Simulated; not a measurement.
# Amorphous Si2O: valence band and core levels, part 3 of 8

How wide do site differences make the core lines of amorphous Si2O?

DFT, PBE, plane-wave PAW, scalar-relativistic; PAW set soft_1.

So far. Step 3 (Dynamics at 3200 K): Beyond half the shortest lattice vector, 4.6 Å, g(r) counts periodic images.

## Step 4: Dynamics at 1760 K

A short run with the thermostat set to 1760 K, starting from rest and too brief to equilibrate, lets it settle further; the cutoff and mesh are cut down, since only a plausible structure is wanted.

Input file input.yaml:

```yaml
crystal:
  lattice:
    - [9.1363297067, 0.0, 0.0]
    - [0.0, 9.1363297067, 0.0]
    - [0.0, 0.0, 9.1363297067]
  atoms:
    - { symbol: Si, position: [0.4414744439, 0.3172146702, 0.436853637] }
    - { symbol: Si, position: [0.039318163, 1.2826679579, 0.9312746867] }
    - { symbol: Si, position: [0.8253575659, 0.6833895947, 0.5940215578] }
    - { symbol: Si, position: [0.2323279503, 0.1088765891, 0.7512385785] }
    - { symbol: Si, position: [0.831875838, -0.2593699355, 0.1407212921] }
    - { symbol: Si, position: [0.144060458, 0.2221017605, 0.3868187207] }
    - { symbol: Si, position: [0.6995455868, 0.5717563997, -0.0124407272] }
    - { symbol: Si, position: [1.0297632337, 0.4931393081, 0.3298159896] }
    - { symbol: Si, position: [0.7533094465, 0.4492579316, 0.2368195086] }
    - { symbol: Si, position: [1.0957839778, 0.3690543318, 0.6341641574] }
    - { symbol: Si, position: [0.3086549983, 0.4028471065, 0.8586387514] }
    - { symbol: Si, position: [0.6920988231, 0.9162064412, 0.7353581198] }
    - { symbol: Si, position: [0.5526161958, 0.7656987723, 0.5820146179] }
    - { symbol: Si, position: [0.9763488993, 1.1167582332, 0.5015288323] }
    - { symbol: Si, position: [0.1283587838, 0.6883852032, 0.7200397178] }
    - { symbol: Si, position: [0.9547912515, 0.9290936583, -0.0858782193] }
    - { symbol: Si, position: [0.2012978739, 0.8161391666, 0.1209821975] }
    - { symbol: Si, position: [0.2260214166, 0.3484844386, 0.1281815857] }
    - { symbol: Si, position: [0.0394787133, 0.5740643382, 0.0181860691] }
    - { symbol: Si, position: [0.9109823763, 0.4897682845, 0.840260892] }
    - { symbol: Si, position: [0.8104120976, 1.1920069819, 0.8339722254] }
    - { symbol: Si, position: [0.9160106906, 1.059303507, 0.1910600874] }
    - { symbol: Si, position: [0.4513913646, 0.6838800056, 0.879932887] }
    - { symbol: Si, position: [-0.0040338511, 0.8952287094, 0.6643402927] }
    - { symbol: Si, position: [0.6196421154, 0.2337372303, 1.1197641557] }
    - { symbol: Si, position: [0.2507263369, 0.5585767253, 0.474799686] }
    - { symbol: Si, position: [0.6349364225, 0.2111874595, 0.5042195283] }
    - { symbol: Si, position: [0.2834358256, 0.8903906796, 0.8840256084] }
    - { symbol: O, position: [0.3920058244, 0.6979095536, 0.5915550377] }
    - { symbol: O, position: [0.202072399, 0.5266082298, 0.0830616235] }
    - { symbol: O, position: [-0.0466863639, -0.0575099342, 0.4861616873] }
    - { symbol: O, position: [0.7149070058, 0.1564091346, 0.9830019089] }
    - { symbol: O, position: [0.3282062005, -0.2699444553, 0.1921801147] }
    - { symbol: O, position: [0.5500401839, 0.3993778752, 0.2502674439] }
    - { symbol: O, position: [0.836837662, 0.3565688306, 0.7437580995] }
    - { symbol: O, position: [0.4502983658, 0.9544681821, 0.8274296369] }
    - { symbol: O, position: [0.7401806682, 0.1755872761, 0.2726066947] }
    - { symbol: O, position: [0.4820701728, 0.1302325821, 0.4552517038] }
    - { symbol: O, position: [0.3613351448, 0.2439914491, 0.7589297914] }
    - { symbol: O, position: [0.6943967042, 1.1097888853, 0.706223678] }
    - { symbol: O, position: [0.4343979969, 0.1865927636, 1.1354777584] }
    - { symbol: O, position: [0.6701752462, 0.6670606539, 0.4728184946] }
kpoints:
  mp_grid: { grid: [1, 1, 1] }
scf:
  occupations: { method: fermi_dirac, width: 0.1 }
  n_extra_bands: 27
hamiltonian:
  xc: pbe
  pseudopotentials: { kind: paw, paw: { folder: soft_1 } }
output:
  forces: true
basis:
  ecutwfc: 320
md:
  timestep: 1.5
  n_steps: 396
  ensemble: nvt_langevin
  temperature: 1760
  seed: 2
```

On the command line:

```
$ dft run input.yaml --threads 8 --pin off --max-ram 23552MiB --backend cpu --events-out ev --progress --plain --runs-dir out
```

Numbers of over 12 decimals in the logs are rounded to 6 here.

Log:

```text
[...]
Crystal: 42 atoms, lattice volume = 762.632 Å³
Basis set: ecut = 320 eV, 9843 PW (Γ), exchange–correlation on 108×108×108 points (8 copies of the dense FFT grid, shifted against one another)
Bands: 125, of which v1, the nominal top of the filled ones, is band 98 counted from 1 (97 counted from 0)
Symmetry: 1 space group operations
k-points: 1
[...]
SCF iter   1: F=—  HF=-25727.377043 eV  |F-HF|=—  |Δ(HF+E_count)|=         —  Δρ=4.62e-2  dr2=3.73e1  ethr=3.10e-3  ⟨swp⟩=9.0  Hψ=718  notcnv=0
[...]
SCF iter  12: F=-25720.649758 eV  HF=-25720.649758 eV  |F-HF|=5.02e-9  |Δ(HF+E_count)|=  4.26e-10  Δρ=9.67e-7  dr2=9.72e-9  ethr=2.14e-11  ⟨swp⟩=4.0  Hψ=409  notcnv=0
SCF 1 converged in 12 iterations: F = -25720.649758 eV  dr2 = 9.72e-9
[...]
md step     0: t =     0.00 fs  T =     0.0 K  F+E_penalty+E_count = -25720.64975794 eV  E_kin = 0.000000 eV  (12 SCF iters)
[...]
SCF iter   7: F=-25720.752149 eV  HF=-25720.752149 eV  |F-HF|=5.38e-9  |Δ(HF+E_count)|=   3.35e-9  Δρ=9.85e-7  dr2=9.63e-9  ethr=2.14e-11  ⟨swp⟩=4.0  Hψ=394  notcnv=0
SCF 2 converged in 7 iterations: F = -25720.752149 eV  dr2 = 9.63e-9
md step     1: t =     1.50 fs  T =    81.1 K  F+E_penalty+E_count = -25720.75214938 eV  E_kin = 0.440398 eV  (7 SCF iters)
[...]
SCF iter   8: F=-25721.011022 eV  HF=-25721.011022 eV  |F-HF|=6.42e-9  |Δ(HF+E_count)|=  8.95e-10  Δρ=8.52e-7  dr2=9.69e-9  ethr=2.14e-11  ⟨swp⟩=4.0  Hψ=414  notcnv=0
SCF 3 converged in 8 iterations: F = -25721.011022 eV  dr2 = 9.69e-9
[...]
md step     2: t =     3.00 fs  T =   177.3 K  F+E_penalty+E_count = -25721.01102244 eV  E_kin = 0.962658 eV  (8 SCF iters)
[... from here on, the SCF cycles and remarks between the steps are left out ...]
md step     3: t =     4.50 fs  T =   272.9 K  F+E_penalty+E_count = -25721.36167360 eV  E_kin = 1.481720 eV  (8 SCF iters)
md step     4: t =     6.00 fs  T =   422.8 K  F+E_penalty+E_count = -25721.82957819 eV  E_kin = 2.295506 eV  (8 SCF iters)
md step     5: t =     7.50 fs  T =   570.8 K  F+E_penalty+E_count = -25722.41265844 eV  E_kin = 3.098688 eV  (7 SCF iters)
md step     6: t =     9.00 fs  T =   688.3 K  F+E_penalty+E_count = -25723.02492357 eV  E_kin = 3.736694 eV  (7 SCF iters)
md step     7: t =    10.50 fs  T =   817.4 K  F+E_penalty+E_count = -25723.60536173 eV  E_kin = 4.437624 eV  (7 SCF iters)
md step     8: t =    12.00 fs  T =   974.4 K  F+E_penalty+E_count = -25724.13198481 eV  E_kin = 5.289772 eV  (7 SCF iters)
md step     9: t =    13.50 fs  T =  1080.6 K  F+E_penalty+E_count = -25724.59427204 eV  E_kin = 5.866479 eV  (7 SCF iters)
md step    10: t =    15.00 fs  T =  1201.0 K  F+E_penalty+E_count = -25724.98899074 eV  E_kin = 6.520386 eV  (9 SCF iters)
md step    11: t =    16.50 fs  T =  1307.0 K  F+E_penalty+E_count = -25725.32420041 eV  E_kin = 7.095679 eV  (7 SCF iters)
md step    12: t =    18.00 fs  T =  1377.3 K  F+E_penalty+E_count = -25725.61248879 eV  E_kin = 7.477061 eV  (7 SCF iters)
md step    13: t =    19.50 fs  T =  1419.1 K  F+E_penalty+E_count = -25725.84783612 eV  E_kin = 7.704353 eV  (7 SCF iters)
md step    14: t =    21.00 fs  T =  1417.5 K  F+E_penalty+E_count = -25726.03443146 eV  E_kin = 7.695678 eV  (7 SCF iters)
md step    15: t =    22.50 fs  T =  1472.2 K  F+E_penalty+E_count = -25726.20088206 eV  E_kin = 7.992277 eV  (8 SCF iters)
md step    16: t =    24.00 fs  T =  1530.6 K  F+E_penalty+E_count = -25726.33220896 eV  E_kin = 8.309484 eV  (7 SCF iters)
md step    17: t =    25.50 fs  T =  1524.1 K  F+E_penalty+E_count = -25726.42031761 eV  E_kin = 8.274351 eV  (7 SCF iters)
md step    18: t =    27.00 fs  T =  1508.6 K  F+E_penalty+E_count = -25726.51378593 eV  E_kin = 8.190325 eV  (7 SCF iters)
md step    19: t =    28.50 fs  T =  1608.6 K  F+E_penalty+E_count = -25726.62883442 eV  E_kin = 8.732763 eV  (7 SCF iters)
md step    20: t =    30.00 fs  T =  1675.6 K  F+E_penalty+E_count = -25726.73305285 eV  E_kin = 9.096931 eV  (10 SCF iters)
md step    21: t =    31.50 fs  T =  1736.7 K  F+E_penalty+E_count = -25726.83933093 eV  E_kin = 9.428179 eV  (7 SCF iters)
md step    22: t =    33.00 fs  T =  1705.1 K  F+E_penalty+E_count = -25727.02012565 eV  E_kin = 9.257012 eV  (7 SCF iters)
md step    23: t =    34.50 fs  T =  1816.8 K  F+E_penalty+E_count = -25727.30102204 eV  E_kin = 9.863357 eV  (7 SCF iters)
md step    24: t =    36.00 fs  T =  1966.4 K  F+E_penalty+E_count = -25727.64708666 eV  E_kin = 10.675275 eV  (7 SCF iters)
md step    25: t =    37.50 fs  T =  1996.6 K  F+E_penalty+E_count = -25728.02135585 eV  E_kin = 10.839419 eV  (7 SCF iters)
md step    26: t =    39.00 fs  T =  2082.3 K  F+E_penalty+E_count = -25728.36150508 eV  E_kin = 11.304766 eV  (7 SCF iters)
md step    27: t =    40.50 fs  T =  2120.1 K  F+E_penalty+E_count = -25728.65074453 eV  E_kin = 11.509958 eV  (7 SCF iters)
md step    28: t =    42.00 fs  T =  2162.0 K  F+E_penalty+E_count = -25728.92681955 eV  E_kin = 11.737482 eV  (7 SCF iters)
md step    29: t =    43.50 fs  T =  2108.1 K  F+E_penalty+E_count = -25729.22451673 eV  E_kin = 11.444664 eV  (7 SCF iters)
md step    30: t =    45.00 fs  T =  2195.8 K  F+E_penalty+E_count = -25729.58080338 eV  E_kin = 11.920836 eV  (9 SCF iters)
md step    31: t =    46.50 fs  T =  2348.4 K  F+E_penalty+E_count = -25729.98405915 eV  E_kin = 12.749072 eV  (7 SCF iters)
md step    32: t =    48.00 fs  T =  2461.2 K  F+E_penalty+E_count = -25730.39193311 eV  E_kin = 13.361690 eV  (7 SCF iters)
md step    33: t =    49.50 fs  T =  2626.7 K  F+E_penalty+E_count = -25730.79291493 eV  E_kin = 14.260058 eV  (7 SCF iters)
md step    34: t =    51.00 fs  T =  2699.3 K  F+E_penalty+E_count = -25731.16121679 eV  E_kin = 14.654460 eV  (7 SCF iters)
md step    35: t =    52.50 fs  T =  2712.8 K  F+E_penalty+E_count = -25731.45770037 eV  E_kin = 14.727517 eV  (7 SCF iters)
md step    36: t =    54.00 fs  T =  2813.0 K  F+E_penalty+E_count = -25731.66804517 eV  E_kin = 15.271476 eV  (7 SCF iters)
md step    37: t =    55.50 fs  T =  2777.6 K  F+E_penalty+E_count = -25731.74747945 eV  E_kin = 15.079356 eV  (7 SCF iters)
md step    38: t =    57.00 fs  T =  2709.0 K  F+E_penalty+E_count = -25731.67773208 eV  E_kin = 14.707067 eV  (7 SCF iters)
md step    39: t =    58.50 fs  T =  2673.9 K  F+E_penalty+E_count = -25731.50733832 eV  E_kin = 14.516149 eV  (7 SCF iters)
[...]
md step    64: t =    96.00 fs  T =  1886.6 K  F+E_penalty+E_count = -25730.83036213 eV  E_kin = 10.242364 eV  (7 SCF iters)
md step    65: t =    97.50 fs  T =  1803.6 K  F+E_penalty+E_count = -25730.80241049 eV  E_kin = 9.791497 eV  (7 SCF iters)
md step    66: t =    99.00 fs  T =  1831.5 K  F+E_penalty+E_count = -25730.74210700 eV  E_kin = 9.943238 eV  (7 SCF iters)
md step    67: t =   100.50 fs  T =  1862.7 K  F+E_penalty+E_count = -25730.65162194 eV  E_kin = 10.112299 eV  (7 SCF iters)
md step    68: t =   102.00 fs  T =  1868.8 K  F+E_penalty+E_count = -25730.54887881 eV  E_kin = 10.145807 eV  (7 SCF iters)
md step    69: t =   103.50 fs  T =  1882.0 K  F+E_penalty+E_count = -25730.43071265 eV  E_kin = 10.216964 eV  (7 SCF iters)
md step    70: t =   105.00 fs  T =  1782.8 K  F+E_penalty+E_count = -25730.28874881 eV  E_kin = 9.678788 eV  (9 SCF iters)
md step    71: t =   106.50 fs  T =  1768.7 K  F+E_penalty+E_count = -25730.11307610 eV  E_kin = 9.602133 eV  (7 SCF iters)
md step    72: t =   108.00 fs  T =  1655.2 K  F+E_penalty+E_count = -25729.93173613 eV  E_kin = 8.985993 eV  (7 SCF iters)
md step    73: t =   109.50 fs  T =  1621.6 K  F+E_penalty+E_count = -25729.84782845 eV  E_kin = 8.803375 eV  (7 SCF iters)
md step    74: t =   111.00 fs  T =  1685.6 K  F+E_penalty+E_count = -25729.90450337 eV  E_kin = 9.151220 eV  (7 SCF iters)
SCF iter   1: F=—  HF=-25730.024439 eV  |F-HF|=—  |Δ(HF+E_count)|=         —  Δρ=3.98e-4  dr2=8.49e-4  ethr=7.38e-6  ⟨swp⟩=3.0  Hψ=347  notcnv=0  defer=1
[...]
SCF iter   7: F=-25730.024340 eV  HF=-25730.024340 eV  |F-HF|=2.99e-9  |Δ(HF+E_count)|=   1.42e-8  Δρ=6.20e-7  dr2=5.40e-9  ethr=2.14e-11  ⟨swp⟩=4.0  Hψ=424  notcnv=0
SCF 76 converged in 7 iterations: F = -25730.024340 eV  dr2 = 5.40e-9
md step    75: t =   112.50 fs  T =  1644.7 K  F+E_penalty+E_count = -25730.02434041 eV  E_kin = 8.928959 eV  (7 SCF iters)
SCF iter   1: F=—  HF=-25730.210515 eV  |F-HF|=—  |Δ(HF+E_count)|=         —  Δρ=4.59e-4  dr2=1.04e-3  ethr=4.33e-6  ⟨swp⟩=4.0  Hψ=394  notcnv=0  defer=1
[...]
SCF iter   6: F=—  HF=-25730.210115 eV  |F-HF|=—  |Δ(HF+E_count)|=   1.18e-8  Δρ=3.42e-6  dr2=1.33e-7  e
```

Elapsed: 5.2 min, on 8 threads of Arm Neoverse V2, shared host; peak memory 0.55 GiB; 34 min of CPU time.

The trajectory, sampled:

| time (fs) | T (K) | potential (meV/atom) |
| --- | --- | --- |
| 0.0 | 0 | 0.0 |
| 39.0 | 2082 | -183.6 |
| 79.5 | 2145 | -263.5 |
| 118.5 | 1884 | -243.4 |
| 159.0 | 1719 | -300.3 |
| 198.0 | 1501 | -313.9 |
| 237.0 | 1823 | -352.4 |
| 277.5 | 1880 | -291.9 |
| 316.5 | 1648 | -289.4 |
| 357.0 | 1442 | -249.7 |
| 396.0 | 2027 | -306.7 |
| 435.0 | 2019 | -359.8 |
| 475.5 | 1650 | -375.1 |
| 514.5 | 1477 | -344.9 |
| 555.0 | 1802 | -379.3 |
| 594.0 | 1361 | -355.6 |

Mean square displacement at the end: Si 1.9 Å², O 1.9 Å².

From the last frames. Pair distribution g(r) against r; read off at these points:

| r (Å) | Si–Si | Si–O | O–O |
| --- | --- | --- | --- |
| 0.04 | 0 | 0 | 0 |
| 0.26 | 0 | 0 | 0 |
| 0.41 | 0 | 0 | 0 |
| 0.64 | 0 | 0 | 0 |
| 0.86 | 0 | 0 | 0 |
| 1.09 | 0 | 0 | 0 |
| 1.24 | 0 | 0 | 0 |
| 1.46 | 0 | 0.362 | 0 |
| 1.69 | 0 | 5.16 | 0 |
| 1.91 | 0 | 0.917 | 0 |
| 2.06 | 0 | 0.121 | 0 |
| 2.29 | 1.58 | 0 | 1.58 |
| 2.36 | 2.68 | 0 | 0 |
| 2.51 | 1.23 | 0.327 | 2.62 |
| 2.59 | 1.46 | 0.462 | 4.93 |
| 2.66 | 0.983 | 0.801 | 4.08 |
| 2.89 | 2.07 | 0.495 | 0.248 |
| 3.11 | 1.76 | 1.33 | 0 |
| 3.34 | 0.788 | 1.39 | 0.185 |
| 3.49 | 0.700 | 1.17 | 0.0849 |
| 3.71 | 0.861 | 0.768 | 0.300 |
| 3.94 | 1.20 | 1.76 | 1.13 |
| 4.09 | 1.03 | 0.680 | 1.30 |
| 4.31 | 1.04 | 0.888 | 1.05 |
| 4.54 | 1.08 | 0.978 | 0.852 |
| 4.76 | 1.21 | 1.41 | 0.592 |
| 4.91 | 0.909 | 0.973 | 1.63 |
| 5.14 | 1.17 | 1.39 | 0.547 |
| 5.36 | 0.736 | 1.16 | 0.897 |
| 5.59 | 0.926 | 0.975 | 0.496 |
| 5.74 | 1.36 | 1.15 | 1.41 |
| 5.96 | 1.05 | 0.573 | 1.48 |

Beyond half the shortest lattice vector, 4.6 Å, g(r) counts periodic images.

A gap read on the k-mesh alone can miss the band edges.

Numbers from this step:

```yaml
free_energy: -25735.5844 eV
energy_at_zero_smearing: -25735.4515 eV
smearing_term_ts: 0.2657 eV
fermi_energy: 5.068 eV
gap_on_the_k_mesh: 0.2744 eV
```

(Continued in part 4 of 8.)

[Logs are printed without paths, hosts, clocks, repeated set-up lines and the standing remarks that a program may print on its own settings, such as how far it seeks lower states.]

[Hosts, paths, dates, database ids (printed as entryN), source tags and the programs' standing remarks are cut or masked in the printed files.]

[Maps of the electrostatic potential energy from the program leave out the sawtooth potential of an applied field or a dipole correction, so their vacuum need not be flat; work functions include it.]
